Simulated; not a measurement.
# The potential step between two gates: 1T-PdTe2 bilayer, AA

Two oppositely charged gates put a neutral stack in a displacement field D. The voltage between them is D/ε₀ times an electrical distance, shorter than the real one because the stack screens.

**Method.** Plane waves with PAW datasets (the program's set soft_2), PBE-D3(BJ); isolated slab, charged sheets 5 Å from the outer atoms behind model barriers, atoms held. Voltages count from the uncharged case.

| run | D/ε₀ (V/nm) | step in an electron's potential, upper less lower gate (eV) |
| --- | --- | --- |
| run 1 | −1.810 | −1.336 |
| run 2 | 0.000 | 0.000 |
| run 3 | 0.905 | 0.668 |
| run 4 | 1.810 | 1.336 |
| run 5 | 2.714 | 2.004 |
| run 6 | 3.619 | ? |

**Question.** What value belongs in the row marked “?”, and how far can the other rows tell?

A least-squares line through the 5 rows shown has slope 0.7382 and intercept 0.0001; no row lies more than 0.001 eV off it. The size of the slope, 0.738 nm, is the electrical distance; the sheets are 1.793 nm apart, and screening reaches beyond the outer atoms. At 3.619 it gives 0.7382 × 3.619 + 0.0001 = 2.672 eV, beyond the rows fitted. Rounding and scatter of the rows alone allow about ±0.001 eV there.

The run itself gives 2.672 eV: a miss of 0.000 eV, or 0.0 % of the value. Screening stays linear to within 1 % over this range.

Caveats: The gates are model sheets, not atoms. Spin-orbit coupling is left out, which changes the bands of elements this heavy.

Wall times in the study that this comes from, which may hold more runs than are used here (PBE-D3(BJ), Te2Pd, 6 atoms, cutoff 420 eV), all on 4 threads of Arm Neoverse V1, shared host:

| run | k-mesh | runs | wall time |
| --- | --- | --- | --- |
| cell relaxation | 12×12×1 | 1 | 2 min |
| SCF, bands and DOS | 24×24×1 | 3 | 2.4 to 2.8 min each |
| SCF and bands | 24×24×1 | 3 | 2.4 to 2.6 min each |
